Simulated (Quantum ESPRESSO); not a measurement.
# Carriers in GaP, part 2 of 6

How do electrons and holes move in GaP? Find the band edges, their curvature and the transport coefficients against doping.

Quantum ESPRESSO 7.5; DFT PBEsol, scalar-relativistic, plane waves, GBRV ultrasoft pseudopotentials.

So far, gap on the ground-state mesh (eV): step 2 (a first look on a coarse mesh) 1.51.

## (3) Relaxing the structure

Gaps and masses hang on the geometry, which is therefore relaxed at this level first.

relax.in

```
&CONTROL
  calculation   = 'vc-relax'
  prefix        = 'x'
  outdir        = './tmp'
  pseudo_dir    = './pseudo'
  tprnfor       = .true.
  tstress       = .true.
  forc_conv_thr = 2.0d-05
  etot_conv_thr = 1.0d-07
  nstep         = 40
/
&SYSTEM
  ibrav       = 0
  nat         = 2
  ntyp        = 2
  ecutwfc     = 45.0
  ecutrho     = 270.0
  occupations = 'fixed'
  nbnd        = 14
/
&ELECTRONS
  conv_thr         = 1.0d-11
  mixing_beta      = 0.7
  electron_maxstep = 100
/
&IONS
/
&CELL
  press_conv_thr = 0.1
/
ATOMIC_SPECIES
 Ga     69.7230  Ga.upf
 P      30.9738  P.upf
CELL_PARAMETERS angstrom
     0.000000000    2.725500000    2.725500000
     2.725500000    0.000000000    2.725500000
     2.725500000    2.725500000    0.000000000
ATOMIC_POSITIONS crystal
 Ga     0.000000000   0.000000000   0.000000000
 P      0.250000000   0.250000000   0.250000000
K_POINTS automatic
 8 8 8 0 0 0
```

Started as:

```console
$ OMP_NUM_THREADS=1 mpirun -n 4 pw.x -nk 4 -in relax.in > relax.out
```

Output:

```text
[banner, memory and clock lines left out]
Program PWSCF v.7.5

     Message from routine setup:
     using ibrav=0 with symmetry is DISCOURAGED, use correct ibrav instead

     G-vector sticks info

     bravais-lattice index     =            0
     lattice parameter (alat)  =       7.2838  a.u.
     unit-cell volume          =     273.2531 (a.u.)^3
     number of atoms/cell      =            2
     number of atomic types    =            2
     number of electrons       =        24.00
     number of Kohn-Sham states=           14
     kinetic-energy cutoff     =      45.0000  Ry
     charge density cutoff     =     270.0000  Ry
     scf convergence threshold =      1.0E-11
     mixing beta               =       0.7000
     number of iterations used =            8  plain     mixing
     energy convergence thresh.=      1.0E-07
     force convergence thresh. =      2.0E-05
     press convergence thresh. =      1.0E-01
     Exchange-correlation= SLA  PW   PSX  PSC
                           (   1   4  10   8   0   0   0)
     nstep                     =           40

     celldm(1)=   7.283834  celldm(2)=   0.000000  celldm(3)=   0.000000
     celldm(4)=   0.000000  celldm(5)=   0.000000  celldm(6)=   0.000000

     crystal axes: (cart. coord. in units of alat)
               a(1) = (   0.000000   0.707107   0.707107 )
               a(2) = (   0.707107   0.000000   0.707107 )
               a(3) = (   0.707107   0.707107   0.000000 )

     reciprocal axes: (cart. coord. in units 2 pi/alat)
               b(1) = ( -0.707107  0.707107  0.707107 )
               b(2) = (  0.707107 -0.707107  0.707107 )
               b(3) = (  0.707107  0.707107 -0.707107 )

     PseudoPot. # 1 for Ga read from file:
     ./pseudo/Ga.upf
     Pseudo is Ultrasoft + core correction, Zval = 19.0
     Using radial grid of  871 points,  6 beta functions with:
                l(1) =   0
                l(2) =   0
                l(3) =   1
                l(4) =   1
                l(5) =   2
                l(6) =   2
     Q(r) pseudized with  8 coefficients,  rinner =    1.250   1.250   1.250
                                                       1.250   1.250

     PseudoPot. # 2 for P  read from file:
     ./pseudo/P.upf
     Pseudo is Ultrasoft + core correction, Zval =  5.0
     Using radial grid of  903 points,  6 beta functions with:
                l(1) =   0
                l(2) =   0
                l(3) =   1
                l(4) =   1
                l(5) =   2
                l(6) =   2
     Q(r) pseudized with  8 coefficients,  rinner =    1.300   1.300   1.300
                                                       1.300   1.300

     atomic species   valence    mass     pseudopotential
     Ga               19.00    69.72300     Ga( 1.00)
     P                 5.00    30.97380     P ( 1.00)

     24 Sym. Ops. (no inversion) found

   Cartesian axes

     site n.     atom                  positions (alat units)
         1        Ga     tau(   1) = (   0.0000000   0.0000000   0.0000000  )
         2        P      tau(   2) = (   0.3535534   0.3535534   0.3535534  )

     number of k points=    29
                       cart. coord. in units 2pi/alat
        k(    1) = (   0.0000000   0.0000000   0.0000000), wk =   0.0039062
        k(    2) = (   0.0883883   0.0883883  -0.0883883), wk =   0.0312500
        k(    3) = (   0.1767767   0.1767767  -0.1767767), wk =   0.0312500
        k(    4) = (   0.2651650   0.2651650  -0.2651650), wk =   0.0312500
        k(    5) = (  -0.3535534  -0.3535534   0.3535534), wk =   0.0156250
        k(    6) = (   0.1767767   0.0000000   0.0000000), wk =   0.0234375
        k(    7) = (   0.2651650   0.0883883  -0.0883883), wk =   0.0937500
        k(    8) = (   0.3535534   0.1767767  -0.1767767), wk =   0.0937500
        k(    9) = (  -0.2651650  -0.4419417   0.4419417), wk =   0.0937500
        k(   10) = (  -0.1767767  -0.3535534   0.3535534), wk =   0.0937500
        k(   11) = (  -0.0883883  -0.2651650   0.2651650), wk =   0.0937500
        k(   12) = (   0.0000000  -0.1767767   0.1767767), wk =   0.0468750
        k(   13) = (   0.3535534   0.0000000   0.0000000), wk =   0.0234375
        k(   14) = (   0.4419417   0.0883883  -0.0883883), wk =   0.0937500
        k(   15) = (  -0.1767767  -0.5303301   0.5303301), wk =   0.0937500
        k(   16) = (  -0.0883883  -0.4419417   0.4419417), wk =   0.0937500
[...]
Dense  grid:    20395 G-vectors     FFT dimensions: (  40,  40,  40)

     Smooth grid:    11113 G-vectors     FFT dimensions: (  32,  32,  32)

     Initial potential from superposition of free atoms

     starting charge      22.9998, renormalised to      24.0000
     Starting wfcs are   16 randomized atomic wfcs

     per-process dynamical memory:    36.7 Mb

     Self-consistent Calculation

     iteration #  1     ecut=    45.00 Ry     beta= 0.70
     Davidson diagonalization with overlap
     ethr =  1.00E-02,  avg # of iterations =  3.1

     total energy              =    -425.75348618 Ry
     estimated scf accuracy    <       7.18758776 Ry

     iteration #  2     ecut=    45.00 Ry     beta= 0.70
     Davidson diagonalization with overlap
     ethr =  1.00E-02,  avg # of iterations =  3.1

     total energy              =    -429.77299239 Ry
     estimated scf accuracy    <       7.24365559 Ry

     iteration #  3     ecut=    45.00 Ry     beta= 0.70
     Davidson diagonalization with overlap
     ethr =  1.00E-02,  avg # of iterations =  2.3

     total energy              =    -430.54822110 Ry
     estimated scf accuracy    <       0.50448858 Ry

     iteration #  4     ecut=    45.00 Ry     beta= 0.70
     Davidson diagonalization with overlap
     ethr =  2.10E-03,  avg # of iterations =  1.4

     total energy              =    -430.50450270 Ry
     estimated scf accuracy    <       0.14116268 Ry

     iteration #  5     ecut=    45.00 Ry     beta= 0.70
     Davidson diagonalization with overlap
     ethr =  5.88E-04,  avg # of iterations =  2.0

     total energy              =    -430.52946226 Ry
     estimated scf accuracy    <       0.00314338 Ry

     iteration #  6     ecut=    45.00 Ry     beta= 0.70
     Davidson diagonalization with overlap
     ethr =  1.31E-05,  avg # of iterations =  5.2

     total energy              =    -430.53098190 Ry
     estimated scf accuracy    <       0.00011678 Ry

     iteration #  7     ecut=    45.00 Ry     beta= 0.70
     Davidson diagonalization with overlap
     ethr =  4.87E-07,  avg # of iterations =  4.8

     total energy              =    -430.53101694 Ry
     estimated scf accuracy    <       0.00008194 Ry

[...]
1.300   1.300

     atomic species   valence    mass     pseudopotential
     Ga               19.00    69.72300     Ga( 1.00)
     P                 5.00    30.97380     P ( 1.00)

     24 Sym. Ops. (no inversion) found

   Cartesian axes

     site n.     atom                  positions (alat units)
         1        Ga     tau(   1) = (  -0.0000000  -0.0000000   0.0000000  )
         2        P      tau(   2) = (   0.3521749   0.3521749   0.3521749  )

     number of k points=    29
                       cart. coord. in units 2pi/alat
[...]
k(   22) = (   0.3549373   0.1774686   0.0000000), wk =   0.0937500
        k(   23) = (  -0.2662030  -0.4436716   0.6211403), wk =   0.1875000
        k(   24) = (  -0.1774686  -0.3549373   0.5324059), wk =   0.0937500
        k(   25) = (  -0.1774686  -0.5324059   0.7098746), wk =   0.0937500
        k(   26) = (  -0.0887343  -0.4436716   0.6211403), wk =   0.1875000
        k(   27) = (   0.0000000  -0.3549373   0.5324059), wk =   0.0937500
        k(   28) = (  -0.7098746   0.1774686  -0.0000000), wk =   0.0468750
        k(   29) = (  -0.7098746   0.3549373  -0.0000000), wk =   0.0234375

     Dense  grid:    20179 G-vectors     FFT dimensions: (  40,  40,  40)

     Smooth grid:    11017 G-vectors     FFT dimensions: (  32,  32,  32)

     Initial potential from superposition of free atoms

     starting charge      22.9998, renormalised to      24.0000
     Starting wfcs are   16 randomized atomic wfcs

     per-process dynamical memory:    41.4 Mb

     Self-consistent Calculation

[...]
total energy              =    -430.53102216 Ry
[...]
iteration # 10     ecut=    45.00 Ry     beta= 0.70
     Davidson diagonalization with overlap
     ethr =  6.10E-09,  avg # of iterations =  3.5

     total energy              =    -430.53102258 Ry
     estimated scf accuracy    <       0.00000018 Ry

     iteration # 11     ecut=    45.00 Ry     beta= 0.70
     Davidson diagonalization with overlap
     ethr =  7.53E-10,  avg # of iterations =  3.6

     total energy              =    -430.53102260 Ry
     estimated scf accuracy    <       0.00000005 Ry

     iteration # 12     ecut=    45.00 Ry     beta= 0.70
     Davidson diagonalization with overlap
     ethr =  1.98E-10,  avg # of iterations =  2.4

     total energy              =    -430.53102261 Ry
     estimated scf accuracy    <          1.1E-09 Ry

     iteration # 13     ecut=    45.00 Ry     beta= 0.70
     Davidson diagonalization with overlap
     ethr =  4.59E-12,  avg # of iterations =  5.7

     total energy              =    -430.53102261 Ry
     estimated scf accuracy    <          1.5E-10 Ry

     iteration # 14     ecut=    45.00 Ry     beta= 0.70
     Davidson diagonalization with overlap
     ethr =  6.27E-13,  avg # of iterations =  3.3

     total energy              =    -430.53102261 Ry
     estimated scf accuracy    <          8.4E-12 Ry

     iteration # 15     ecut=    45.00 Ry     beta= 0.70
     Davidson diagonalization with overlap
     ethr =  1.00E-13,  avg # of iterations =  2.9

     total energy              =    -430.53102261 Ry
     estimated scf accuracy    <          8.5E-12 Ry

     iteration # 16     ecut=    45.00 Ry     beta= 0.70
     Davidson diagonalization with overlap
     ethr =  1.00E-13,  avg # of iterations =  2.0

     total energy              =    -430.53102261 Ry
     estimated scf accuracy    <          7.1E-13 Ry

     iteration # 17     ecut=    45.00 Ry     beta= 0.70
     Davidson diagonalization with overlap
     ethr =  1.00E-13,  avg # of iterations =  1.0

     End of self-consistent calculation

          k = 0.0000 0.0000 0.0000 (  1411 PWs)   bands (ev):

[...]
k = 0.0887 0.0887-0.0887 (  1387 PWs)   bands (ev):

[...]
k = 0.1775 0.1775-0.1775 (  1375 PWs)   bands (ev):

[...]
k = 0.2662 0.2662-0.2662 (  1377 PWs)   bands (ev):

[...]
k = 0.1775 0.0000 0.0000 (  1387 PWs)   bands (ev):

[...]
k = 0.2662 0.0887-0.0887 (  1370 PWs)   bands (ev):

[...]
k = 0.3549 0.1775-0.1775 (  1382 PWs)   bands (ev):

[...]
k =-0.0887-0.2662 0.2662 (  1374 PWs)   bands (ev):

[...]
k = 0.0000-0.1775 0.1775 (  1375 PWs)   bands (ev):

[...]
k = 0.3549 0.0000 0.0000 (  1355 PWs)   bands (ev):

[...]
k = 0.4437 0.0887-0.0887 (  1375 PWs)   bands (ev):

[...]
k =-0.1775-0.5324 0.5324 (  1374 PWs)   bands (ev):

[...]
k =-0.0887-0.4437 0.4437 (  1371 PWs)   bands (ev):

[...]
k = 0.0000-0.3549 0.3549 (  1368 PWs)   bands (ev):

[...]
k = 0.5324-0.0000 0.0000 (  1363 PWs)   bands (ev):

[...]
k =-0.0887-0.6211 0.6211 (  1368 PWs)   bands (ev):

[...]
k = 0.0000-0.5324 0.5324 (  1360 PWs)   bands (ev):

[...]
k =-0.7099 0.0000 0.0000 (  1362 PWs)   bands (ev):

[...]
k = 0.3549 0.1775 0.0000 (  1371 PWs)   bands (ev):

   -86.0828 -86.0828 -86.0825  -6.8024  -6.7022  -6.6979  -6.6369  -6.6155
[...]
k =-0.2662-0.4437 0.6211 (  1379 PWs)   bands (ev):

   -86.0829 -86.0828 -86.0827  -6.8187  -6.6983  -6.6882  -6.6347  -6.6157
[...]
k =-0.1775-0.3549 0.5324 (  1382 PWs)   bands (ev):

   -86.0830 -86.0828 -86.0827  -6.8247  -6.6978  -6.6848  -6.6308  -6.6175
[...]
k =-0.1775-0.5324 0.7099 (  1377 PWs)   bands (ev):

   -86.0829 -86.0827 -86.0827  -6.8341  -6.6837  -6.6745  -6.6485  -6.6094
    -2.4484   1.8945   4.6374   5.2260  10.5169  11.1676

          k =-0.0887-0.4437 0.6211 (  1380 PWs)   bands (ev):

   -86.0829 -86.0828 -86.0827  -6.8346  -6.6882  -6.6710  -6.6428  -6.6139
    -1.8969   1.2709   3.9641   5.0350  10.9216  12.6133

          k = 0.0000-0.3549 0.5324 (  1375 PWs)   bands (ev):

   -86.0829 -86.0827 -86.0826  -6.8281  -6.6941  -6.6757  -6.6366  -6.6182
    -2.0889   1.4801   3.8066   5.4019  11.3355  13.2205

          k =-0.7099 0.1775-0.0000 (  1370 PWs)   bands (ev):

   -86.0827 -86.0827 -86.0826  -6.8459  -6.6746  -6.6665  -6.6518  -6.6076
    -1.7143   1.0284   4.5367   4.6066  10.4274  10.6451

          k =-0.7099 0.3549-0.0000 (  1384 PWs)   bands (ev):

   -86.0830 -86.0828 -86.0828  -6.8349  -6.6898  -6.6673  -6.6416  -6.6160
    -1.6632   1.1435   4.1094   4.2594  12.3886  12.6612

     highest occupied, lowest unoccupied level (ev):     7.7888    9.2826

!    total energy              =    -430.53102261 Ry
     estimated scf accuracy    <          7.9E-14 Ry

     The total energy is the sum of the following terms:
     one-electron contribution =    -395.23903766 Ry
     hartree contribution      =     205.94947431 Ry
     xc contribution           =     -53.91327917 Ry
     ewald contribution        =    -187.32818009 Ry

     convergence has been achieved in  17 iterations

     Forces acting on atoms (cartesian axes, Ry/au):

     atom    1 type  1   force =     0.00000000   -0.00000000    0.00000000
     atom    2 type  2   force =    -0.00000000    0.00000000   -0.00000000

     Total force =     0.000000     Total SCF correction =     0.000000

     Computing stress (Cartesian axis) and pressure

          total   stress  (Ry/bohr**3)                   (kbar)     P=       -0.22
  -0.00000149   0.00000000  -0.00000000           -0.22        0.00       -0.00
   0.00000000  -0.00000149  -0.00000000            0.00       -0.22       -0.00
  -0.00000000  -0.00000000  -0.00000149           -0.00       -0.00       -0.22

     XML data file, charge density, pseudopotentials, collected wavefunctions
```

Run time: 18 s. Hardware: 4 MPI ranks of Arm Neoverse V1, shared host; peak memory 0.08 GiB; 72 s of CPU time.

Relaxation path:

```tsv
step	energy less that of the first step (eV)	largest force (eV/Å)	volume (Å³)
1	0.0000	0.0000	40.49
2	-0.0010	0.0000	40.28
3	-0.0015	0.0000	40.01
4	-0.0015	0.0000	40.02
5	0.0001	0.0000	40.02
```

```tsv
conventional cell, symmetrised	before	after	change
a (Å)	5.451	5.430	-0.4 %
b (Å)	5.451	5.430	-0.4 %
c (Å)	5.451	5.430	-0.4 %
volume (Å³/atom)	20.25	20.01	-1.2 %
```

The relaxed structure:

```
Ga P
1.0
     0.00000    2.71487    2.71487
     2.71487    0.00000    2.71487
     2.71487    2.71487    0.00000
Ga P
1 1
Direct
  0.00000 0.00000 0.00000
  0.25000 0.25000 0.25000
```

This step gave:

```
free energy                  : -5857.6730 eV
energy per atom              : -2928.8365 eV
volume per atom              : 20.01 Å³
pressure                     : -0.02200 GPa
gap on the ground-state mesh : 1.494 eV
```

The cell shrank by 1.2 % in volume.

(Part 2 of 6 ends here.)

[Launcher and loader lines and one remark on files are left out of these logs.]

[Logs are printed without paths, hosts, clocks, repeated set-up lines and the standing remarks that a program may print on its own settings, such as how far it seeks lower states.]

[Hosts, paths, dates, database ids (printed as entryN), source tags and the programs' standing remarks are cut or masked in the printed files.]
